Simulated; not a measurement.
# Bands, cutoff and cost in G0W0 for Zr2CO2/Zr2CO2 (MXene bilayer)

How do accuracy and time trade against each other in G0W0 on Zr2CO2/Zr2CO2 (MXene bilayer)?

Program: an electronic-structure code. Level of theory: G0W0 on LDA, plane waves, PAW; PAW set soft_1. Results are calculated unless marked as measured.

## Step 1: Set-up

The cell holds 10 atoms: 2 C, 4 Zr and 4 O. Cell: a = 3.313 Å, b = 3.313 Å, c = 44.100 Å, α = 90.0°, β = 90.0°, γ = 120.0°. Regions: layer 1 (Zr2CO2), 5 atoms (1 C, 2 Zr and 2 O); layer 2 (Zr2CO2), 5 atoms (1 C, 2 Zr and 2 O). Vacuum lies along c.

Coordinates:

```cif
data_structure
_symmetry_space_group_name_H-M 'P 1'
_symmetry_Int_Tables_number 1
_cell_length_a 3.3135
_cell_length_b 3.3135
_cell_length_c 44.1000
_cell_angle_alpha 90.000
_cell_angle_beta 90.000
_cell_angle_gamma 120.000
_cell_volume 419.31
loop_
_atom_site_label
_atom_site_type_symbol
_atom_site_fract_x
_atom_site_fract_y
_atom_site_fract_z
_atom_site_occupancy
C1 C 0.00000 0.00000 0.43261 1
Zr2 Zr 0.33333 0.66667 0.46382 1
Zr3 Zr 0.66667 0.33333 0.40146 1
O4 O 0.66667 0.33333 0.48252 1
O5 O 0.33333 0.66667 0.38175 1
C6 C 0.00000 0.00000 0.56739 1
Zr7 Zr 0.33333 0.66667 0.59854 1
Zr8 Zr 0.66667 0.33333 0.53618 1
O9 O 0.66667 0.33333 0.61825 1
O10 O 0.33333 0.66667 0.51748 1
```

The structure was relaxed with LDA. The runs that relaxed it are not among those shown. The Coulomb interaction is cut off across the vacuum.

## Step 2: 156 empty bands, screening to 30 eV

G0W0 replaces the xc potential by the self-energy, built once from these orbitals. Only a window of levels is corrected, while the sums run over the empty bands that the input names. This step takes PAW set soft_1 files.

The input, input.yaml:

```yaml
crystal:
  lattice:
    - [3.3134823961, 0.0, 0.0]
    - [-1.6567411981, 2.86955993, 0.0]
    - [0.0, 0.0, 44.1]
  atoms:
    - { symbol: C, position: [0.0, 0.0, 0.4326138314] }
    - { symbol: Zr, position: [0.3333333333, 0.6666666667, 0.4638190082] }
    - { symbol: Zr, position: [0.6666666667, 0.3333333333, 0.4014638174] }
    - { symbol: O, position: [0.6666666667, 0.3333333333, 0.4825166756] }
    - { symbol: O, position: [0.3333333333, 0.6666666667, 0.3817450274] }
    - { symbol: C, position: [0.0, 0.0, 0.5673861686] }
    - { symbol: Zr, position: [0.3333333333, 0.6666666667, 0.5985361826] }
    - { symbol: Zr, position: [0.6666666667, 0.3333333333, 0.5361809918] }
    - { symbol: O, position: [0.6666666667, 0.3333333333, 0.6182549726] }
    - { symbol: O, position: [0.3333333333, 0.6666666667, 0.5174833244] }
  periodic: [true, true, false]
kpoints:
  mp_grid: { grid: [6, 6, 1] }
hamiltonian:
  xc: lda
  pseudopotentials: { kind: paw, paw: { folder: soft_1 }, xc_functional: pbe }
scf:
  occupations: { method: fixed }
gw:
  n_empty_bands: 156
  ecut_chi: 30
  qp_bands: [v3, c3]
  qp_kpoints: band_edges
  screening: { model: contour_deformation }
```

Launch:

```
$ dft run input.yaml --threads 8 --pin off --max-ram 17510MiB --backend cpu --events-out ev --progress --plain --runs-dir out
```

Numbers of over 12 decimals in the logs are rounded to 6 here.

Log:

```text
Engine: dft, aarch64-unknown-linux-gnu
Pseudopotentials: kind: paw
Pseudopotential: C, paw, valence charge 4, recommended cutoff 420 eV (normal), soft_1/C.paw
Pseudopotential: Zr, paw, valence charge 12, recommended cutoff 420 eV (normal), soft_1/Zr.paw
Pseudopotential: O, paw, valence charge 6, recommended cutoff 420 eV (normal), soft_1/O.paw
Functional definition: SPW92
  exchange = slater_x
  correlation = pw_c
Crystal: 10 atoms, lattice volume = 419.313 Å³
Basis set: ecut = 420 eV, 8307 PW (Γ)
Bands: 50, of which v1, the nominal top of the filled ones, is band 40 counted from 1 (39 counted from 0)
Symmetry: 12 space group operations
Space group: P-3m1 (ITA 164), of the structure as read, at distance tolerance 7.5e-5 Å
k-points: 7 of 36
Non-local potential: C, projectors of the file, l = 0: 2, l = 1: 2, l = 2: 1
Non-local potential: Zr, projectors of the file, l = 0: 3, l = 1: 2, l = 2: 2, l = 3: 1
Non-local potential: O, projectors of the file, l = 0: 2, l = 1: 2, l = 2: 1
PAW form: soft (Blöchl's): semilocal exchange-correlation on the pseudo side does not see the compensation charge
PAW frozen core: C, regenerated for the run's functional, and the local potential with it (the file was generated under x = pbe(κ = 0.804, μ = 0.219515), c = pbe(β = 0.066725))
PAW frozen core: Zr, regenerated for the run's functional, and the local potential with it (the file was generated under x = pbe(κ = 0.804, μ = 0.219515), c = pbe(β = 0.066725))
PAW frozen core: O, regenerated for the run's functional, and the local potential with it (the file was generated under x = pbe(κ = 0.804, μ = 0.219515), c = pbe(β = 0.066725))
PAW one-centre angular grid: C, 110 points (default); XC on 64 Gauss nodes
PAW one-centre angular grid: Zr, 590 points (default); XC on 64 Gauss nodes
PAW one-centre angular grid: O, 110 points (default); XC on 64 Gauss nodes
Initial density: superposition of atomic densities (neutral atoms: chi_scale 0, normalization atom)
Initial wavefunctions: pseudopotential atomic-orbital guess
Functional: x = slater, c = lda
SCF iter   1: F=—  HF=-19042.381035 eV  |F-HF|=—  |Δ(HF+E_count)|=         —  Δρ=9.27e-2  dr2=4.60e1  ethr=3.10e-3  ⟨swp⟩=7.3  Hψ=1891  notcnv=0  defer=54
preconditioner: auto → Resta (q_TF=auto, 2.070 Å⁻¹)  ε∞=1.8  [insulator: Δε(μ)=2.994 eV  Ē_g=17.552 eV  n_scr=28 (ndim 8)  ℏωp=15.4 eV  f_vac=0.686  ε∞_Penn≈1.8  vacuum switching on, ρ_ref=2.2e-2 e/Å³]
SCF iter   2: F=—  HF=-19032.342551 eV  |F-HF|=—  |Δ(HF+E_count)|=    1.00e1  Δρ=5.51e-2  dr2=9.82e0  ethr=3.10e-3  ⟨swp⟩=5.1  Hψ=1191  notcnv=0  defer=54
SCF iter   3: F=—  HF=-19030.098593 eV  |F-HF|=—  |Δ(HF+E_count)|=    2.24e0  Δρ=1.37e-2  dr2=6.11e-1  ethr=3.10e-3  ⟨swp⟩=3.3  Hψ=784  notcnv=0  defer=50
SCF iter   4: F=—  HF=-19030.098153 eV  |F-HF|=—  |Δ(HF+E_count)|=   4.41e-4  Δρ=1.18e-2  dr2=8.33e-1  ethr=7.64e-4  ⟨swp⟩=4.4  Hψ=811  notcnv=0  defer=56
SCF iter   5: F=—  HF=-19029.952179 eV  |F-HF|=—  |Δ(HF+E_count)|=   1.46e-1  Δρ=2.44e-3  dr2=2.90e-2  ethr=7.64e-4  ⟨swp⟩=3.0  Hψ=548  notcnv=0  defer=56
SCF iter   6: F=—  HF=-19029.948060 eV  |F-HF|=—  |Δ(HF+E_count)|=   4.12e-3  Δρ=9.98e-4  dr2=6.46e-3  ethr=3.63e-5  ⟨swp⟩=3.3  Hψ=675  notcnv=0  defer=56
SCF iter   7: F=—  HF=-19029.947765 eV  |F-HF|=—  |Δ(HF+E_count)|=   2.95e-4  Δρ=5.59e-4  dr2=3.94e-3  ethr=8.07e-6  ⟨swp⟩=4.1  Hψ=666  notcnv=0  defer=56
SCF iter   8: F=—  HF=-19029.947471 eV  |F-HF|=—  |Δ(HF+E_count)|=   2.93e-4  Δρ=3.54e-4  dr2=4.47e-4  ethr=4.93e-6  ⟨swp⟩=2.9  Hψ=469  notcnv=0  defer=56
SCF iter   9: F=—  HF=-19029.947453 eV  |F-HF|=—  |Δ(HF+E_count)|=   1.88e-5  Δρ=1.45e-4  dr2=8.85e-5  ethr=5.59e-7  ⟨swp⟩=3.1  Hψ=688  notcnv=0  defer=56
SCF iter  10: F=—  HF=-19029.947437 eV  |F-HF|=—  |Δ(HF+E_count)|=   1.58e-5  Δρ=3.60e-5  dr2=4.49e-6  ethr=1.11e-7  ⟨swp⟩=3.3  Hψ=651  notcnv=0  defer=56
SCF iter  11: F=—  HF=-19029.947437 eV  |F-HF|=—  |Δ(HF+E_count)|=   6.07e-7  Δρ=1.11e-5  dr2=2.35e-7  ethr=5.61e-9  ⟨swp⟩=2.9  Hψ=691  notcnv=0  defer=56
SCF iter  12: F=-19029.947437 eV  HF=-19029.947437 eV  |F-HF|=1.64e-8  |Δ(HF+E_count)|=   5.10e-8  Δρ=2.68e-6  dr2=3.14e-8  ethr=1.25e-10  ⟨swp⟩=21.0  Hψ=2065  notcnv=0
SCF 1 converged in 12 iterations: F = -19029.947437 eV  dr2 = 3.14e-8
  greatest PAW one-centre occupation: 0.994 electrons in one spin orbital (limit 2), on the Zr atom at site 7 (counted from 0), in its partial waves of l = 0
NSCF: frozen V_eff on 7 k-points
G₀W₀ screening: q 1/7
[... further progress lines ...]
SCF converged after 12 iterations
Free energy (F): -19029.947437 eV
Harris-Foulkes:  -19029.947437 eV  (|F-HF|=1.64e-8)
Internal energy: -19029.947437 eV  (E = F + TS)
E sigma→0 (E₀):  -19029.947437 eV
Fermi energy:    -5.442171 eV
--- Per-component energies (eV) ---
  E_band       = -1779.082946
  E_kinetic    = 2119.539670
  E_local      = -434868.508395  (includes V_loc(G=0)·N_el)
  E_nonlocal   = 572.436598
  E_hartree    = 216097.763637
  E_xc         = -996.834468
  E_vxc        = -1217.313721  (∫ρ·V_xc dr)
  E_paw        = -12224.732368  (= ΣΔE_a)
  E_vpaw       = -580.753446  (= ΣTr[D̂ρ^β])
  E_aug_tail   = 0.003080  (compensation charges beyond the density's cutoff)
  E_ewald      = 210268.389857
  E_core_change = 1.994952  (= ΣΔE_core)
  E_smearing   = -0.000000  (= −TS)
  E_closure    = 0.000000  (closes the sum)
  Σ components = -19029.947437   (vs F -19029.947437, Δ=0.00e0)
--- Band table (eV; the first three rows and the last of 7) ---
  k-point 0: bands = [... 36 lower, -5.4648, -5.4648, -5.4422, -5.4422, -3.7973, -3.7973, -3.5825, -3.5825, ... 6 higher]
  k-point 1: bands = [... 36 lower, -6.3532, -6.2757, -6.2005, -6.0630, -3.9670, -3.8150, -2.9567, -2.8332, ... 6 higher]
  k-point 2: bands = [... 36 lower, -6.8270, -6.6641, -6.5505, -6.4758, -4.4007, -3.9700, -2.1464, -2.1118, ... 6 higher]
  k-point 6: bands = [... 36 lower, -7.7113, -7.6613, -7.5387, -7.5387, -3.6097, -3.4240, -2.5215, -2.5215, ... 6 higher]
--- G₀W₀: contour deformation, 7 samples at zero and on the imaginary axis and 2 off it, 36 q-points, 156 empty bands' worth ---
  eigenvalues of the whole cell's RPA ε∞ on this k-mesh (on a slab, of 1 + 4πα/V) = 1.2408, 4.9199, 4.9199; static W/v taken at q = 0 is 0.367815
  bands read: the sum over 196 bands ends inside a degenerate multiplet in 1 slot, whose members it reads at an even weight; the widest, k=0: bands 196 to 197 (counted from 1) at 1/2 each
  gw.qp_kpoints: band_edges: 5 of 7 stored k-points solved, in 1 pass; an edge of the gap read off the rows below is read off those points alone
    valence top: of the k-points left out ik 4 came nearest to being solved in a further pass, in band 40 (counted from 1, as in the quasiparticle table): it holds the edge there only if its correction is more favourable than any solved in that band by at least 0.875 eV; those differ by 0.318 eV
    conduction bottom: of the k-points left out ik 4 came nearest to being solved in a further pass, in band 41 (counted from 1, as in the quasiparticle table): it holds the edge there only if its correction is more favourable than any solved in that band by at least 0.781 eV; those differ by 0.264 eV
  `?` marks the rows in doubt; gw_qp.tsv's column doubts and the gw_qp event give each row's grounds
    ik  band        ε_KS         Σx   Σc(E_QP)       V_xc       Z   E_QP_lin       E_QP  E_QP is
     0    38     -5.4648   -18.3981     2.1182   -16.9005  0.7498    -4.8522    -4.8442  root
     0    39     -5.4422   -18.4995     2.1442   -16.9750  0.7500    -4.8303    -4.8224  root
     0    40     -5.4422   -18.4995     2.1442   -16.9750  0.7500    -4.8303    -4.8224  root
     0    41     -3.7973   -11.0479    -4.3837   -16.8924  0.7593    -2.2237    -2.3364  root ?
     0    42     -3.7973   -11.0479    -4.3837   -16.8924  0.7593    -2.2237    -2.3364  root ?
     0    43     -3.5825   -11.2483    -4.4333   -17.1515  0.7555    -1.9864    -2.1126  root ?
     1    38     -6.2757   -17.6006     1.9704   -16.2418  0.7434    -5.6733    -5.6641  root
     1    39     -6.2005   -20.0084     2.9619   -17.4179  0.7428    -5.8327    -5.8292  root
     1    40     -6.0630   -17.9364     2.0139   -16.5397  0.7465    -5.4542    -5.4458  root
     1    41     -3.9670   -11.1675    -4.1257   -16.6340  0.7596    -2.5398    -2.6262  root
     1    42     -3.8150   -11.5077    -4.0129   -16.8406  0.7576    -2.4092    -2.4950  root
     1    43     -2.9567   -11.3228    -4.6489   -17.4513  0.7471    -1.3401    -1.4771  root ?
     2    38     -6.6641   -18.0151     2.3602   -16.2084  0.7385    -6.1185    -6.1107  root
     2    39     -6.5505   -18.1851     2.3741   -16.3636  0.7404    -6.0054    -5.9979  root
     2    40     -6.4758   -19.7622     2.8979   -17.2879  0.7409    -6.0567    -6.0522  root
     2    41     -4.4007   -11.9324    -3.6207   -16.7932  0.7613    -3.0965    -3.1607  root
     2    42     -3.9700   -12.5158    -3.5737   -17.3275  0.7544    -2.6570    -2.7320  root
     2    43     -2.1464   -10.9101    -5.0112   -17.3994  0.7299    -0.5717    -0.6684  root
     3    38     -6.6340   -19.9974     3.0311   -17.3805  0.7382    -6.2244    -6.2198  root
     3    39     -6.5622   -18.8117     2.6184   -16.6954  0.7398    -6.0665    -6.0601  root
     3    40     -6.5342   -18.5810     2.5681   -16.5309  0.7398    -6.0230    -6.0162  root
     3    41     -4.6337   -12.1122    -3.4359   -16.7448  0.7624    -3.3833    -3.4370  root
     3    42     -4.0356   -12.6909    -3.5103   -17.4123  0.7528    -2.7499    -2.8244  root
     3    43     -2.1939   -10.9202    -5.0599   -17.4574  0.7275    -0.6233    -0.7167  root
     6    38     -7.6613   -18.0848     2.9351   -15.6154  0.7196    -7.2032    -7.1956  root
     6    39     -7.5387   -20.1788     3.3591   -17.1217  0.7175    -7.2399    -7.2367  root
     6    40     -7.5387   -20.1788     3.3591   -17.1217  0.7175    -7.2399    -7.2367  root
     6    41     -3.6097   -11.3636    -4.4573   -17.2371  0.7567    -2.0856    -2.1934  root ?
     6    42     -3.4240   -11.2978    -4.6452   -17.3888  0.7519    -1.8524    -1.9782  root ?
     6    43     -2.5215   -10.1356    -4.9869   -16.5705  0.7365    -0.9404    -1.0735  root ?
```

Run time: 36 s. Hardware: 8 threads of Arm Neoverse V2, shared host; peak memory 2 GiB; 4.5 min of CPU time.

Reading the cycles: dr2 is the Hartree energy of the density residual (eV), the measure of convergence; HF is the Harris–Foulkes estimate of the energy, which meets the free energy F at convergence.

This step gave:

* bands summed: 196
* plane waves in the screening matrix: 189
* q-points in the mesh: 36
* G0W0 gap on the mesh: 1.385 eV
* k of the valence top: 0, 0, 0
* k of the conduction bottom: 0, -0.5, 0
* starting gap on the mesh: 0.8085 eV
* Z at the valence top: 0.7500
* Z at the conduction bottom: 0.7624
* least direct G0W0 gap on the computed points: 2.486 eV

The gap on the mesh goes from 0.81 eV to 1.39 eV, a correction of +0.58 eV. Between the two edge states, bare exchange in place of the xc potential would open the gap by 6.16 eV, and correlation takes back 5.58 eV.

## Step 3: 388 empty bands, screening to 55 eV

Bands and screening cutoff are moved together, since each hides the error of the other.

input.yaml: that of step 2 with these lines changed.

```diff
@@ -24,5 +24,6 @@
   occupations: { method: fixed }
+  convergence: { dr2_threshold: 1.0e-10 }
 gw:
-  n_empty_bands: 156
-  ecut_chi: 30
+  n_empty_bands: 388
+  ecut_chi: 55.0
   qp_bands: [v3, c3]
```

Log:

```text
[...]
Crystal: 10 atoms, lattice volume = 419.313 Å³
Basis set: ecut = 420 eV, 8307 PW (Γ)
Bands: 50, of which v1, the nominal top of the filled ones, is band 40 counted from 1 (39 counted from 0)
[... 1 set-up line as in the run before ...]
[...]
k-points: 7 of 36
[...]
SCF iter   1: F=—  HF=-19042.381035 eV  |F-HF|=—  |Δ(HF+E_count)|=         —  Δρ=9.27e-2  dr2=4.60e1  ethr=3.10e-3  ⟨swp⟩=7.3  Hψ=1891  notcnv=0  defer=54
[...]
SCF iter  16: F=-19029.947437 eV  HF=-19029.947437 eV  |F-HF|=6.37e-10  |Δ(HF+E_count)|=  2.18e-10  Δρ=3.78e-8  dr2=4.01e-12  ethr=1.00e-12  ⟨swp⟩=20.3  Hψ=1806  notcnv=0
SCF 1 converged in 16 iterations: F = -19029.947437 eV  dr2 = 4.01e-12
[...]
NSCF: frozen V_eff on 7 k-points
G₀W₀ screening: q 1/7
[... further progress lines ...]
SCF converged after 16 iterations
Free energy (F): -19029.947437 eV
[...]
Internal energy: -19029.947437 eV  (E = F + TS)
E sigma→0 (E₀):  -19029.947437 eV
Fermi energy:    -5.442050 eV
[...]
--- Band table (eV; the first three rows and the last of 7) ---
  k-point 0: bands = [... 36 lower, -5.4647, -5.4647, -5.4421, -5.4421, -3.7972, -3.7972, -3.5823, -3.5823, ... 6 higher]
  k-point 1: bands = [... 36 lower, -6.3530, -6.2756, -6.2004, -6.0629, -3.9668, -3.8149, -2.9566, -2.8331, ... 6 higher]
  k-point 2: bands = [... 36 lower, -6.8269, -6.6640, -6.5504, -6.4757, -4.4006, -3.9698, -2.1463, -2.1116, ... 6 higher]
  k-point 6: bands = [... 36 lower, -7.7112, -7.6612, -7.5386, -7.5386, -3.6096, -3.4238, -2.5214, -2.5214, ... 6 higher]
[...]
0    38     -5.4647   -18.3981     1.8411   -16.9005  0.7387    -5.1238    -5.1212  root
     0    39     -5.4421   -18.4995     1.8697   -16.9750  0.7388    -5.0995    -5.0969  root
     0    40     -5.4421   -18.4995     1.8697   -16.9750  0.7388    -5.0995    -5.0969  root
     0    41     -3.7972   -11.0478    -4.6998   -16.8924  0.7529    -2.5972    -2.6524  root
     0    42     -3.7972   -11.0478    -4.6998   -16.8924  0.7529    -2.5972    -2.6524  root
     0    43     -3.5823   -11.2482    -4.7394   -17.1515  0.7486    -2.3566    -2.4185  root
     1    38     -6.2756   -17.6006     1.6610   -16.2418  0.7341    -5.9759    -5.9733  root
     1    39     -6.2004   -20.0085     2.7840   -17.4179  0.7315    -6.0080    -6.0070  root
[...]
6    40     -7.5386   -20.1788     3.1798   -17.1216  0.7067    -7.4165    -7.4159  root
     6    41     -3.6096   -11.3635    -4.6995   -17.2371  0.7491    -2.3731    -2.4355  root
     6    42     -3.4238   -11.2978    -4.9011   -17.3888  0.7442    -2.1642    -2.2339  root
     6    43     -2.5214   -10.1356    -5.2835   -16.5704  0.7301    -1.3002    -1.3701  root
```

It took 1.8 min on 8 threads; peak memory 4.8 GiB.

Numbers from this step:

```
bands summed                                 : 428
plane waves in the screening matrix          : 329
q-points in the mesh                         : 36
G0W0 gap on the mesh                         : 1.451 eV
k of the valence top                         : 0, 0, 0
k of the conduction bottom                   : 0, -0.5, 0
starting gap on the mesh                     : 0.8085 eV
Z at the valence top                         : 0.7388
Z at the conduction bottom                   : 0.7541
least direct G0W0 gap on the computed points : 2.444 eV
```

Against the run with 6×6×1 mesh, 156 empty bands, screening to 30 eV, PAW set soft_1 files, the gap moves by +0.07 eV.

## Step 4: The runs together

Times are wall times on 8 threads of Arm Neoverse V2, shared host, good to a factor of about two.

| mesh | files | frequency | bands summed | cutoff (eV) | start (eV) | G0W0 (eV) | time | host memory (GiB) |
| --- | --- | --- | --- | --- | --- | --- | --- | --- |
| 6×6×1 | PAW set soft_1 | contour deformation | 196 | 30 | 0.809 | 1.385 | 36 s | 2.0 |
| 6×6×1 | PAW set soft_1 | contour deformation | 428 | 55 | 0.809 | 1.451 | 1.8 min | 4.8 |

How the two edges are built up, in eV (the quasiparticle level is the starting level plus Σx plus Σc less Vxc):

| run | edge | start | Σx | Σc | Vxc | Z | QP |
| --- | --- | --- | --- | --- | --- | --- | --- |
| 196 bands | valence top | -5.44 | -18.50 | 2.14 | -16.98 | 0.75 | -4.82 |
| 196 bands | conduction bottom | -4.63 | -12.11 | -3.44 | -16.74 | 0.76 | -3.44 |
| 428 bands | valence top | -5.44 | -18.50 | 1.87 | -16.98 | 0.74 | -5.10 |
| 428 bands | conduction bottom | -4.63 | -12.11 | -3.65 | -16.74 | 0.75 | -3.65 |

## Step 5: What came out

- 196 bands, 30 eV: 1.385 eV
- 428 bands, 55 eV: 1.451 eV
- estimated limit in bands and cutoff: 1.51 eV
- mesh and start: 6×6×1, LDA

What this shows: A line in one over the bands through the two rungs gives 1.51 eV, +0.06 eV from the top rung; with two points alone it is an unchecked estimate. The rungs stand 0.12 eV (196 bands) and 0.06 eV (428 bands) from it. From 196 to 428 bands the gap moves by +0.07 eV while the time grows 3.0-fold. Σc changes by −0.27 eV at the valence top and −0.21 eV at the conduction bottom, so the levels themselves move more than the gap between them. Here neighbouring layers have come within bonding distance, so this is no stack of separate sheets. The mesh in the plane is coarse for a sheet; gap and any exciton binding can still move on denser ones. The many-body steps are scalar-relativistic: spin-orbit coupling is not in them.

[Paths, hosts, dates, memory and timing lines, banners, echoed tables and standing remarks are left out of the program output.]

[Logs are printed without paths, hosts, clocks, repeated set-up lines and the standing remarks that a program may print on its own settings, such as how far it seeks lower states.]

[Runs of the session that timed out or met a known fault of the program may be left out.]

[Cells called generated may have been cut or substituted from an entry of the Crystallography Open Database or the Materials Project.]

[Hosts, paths, dates, database ids (printed as entryN), source tags and the programs' standing remarks are cut or masked in the printed files.]
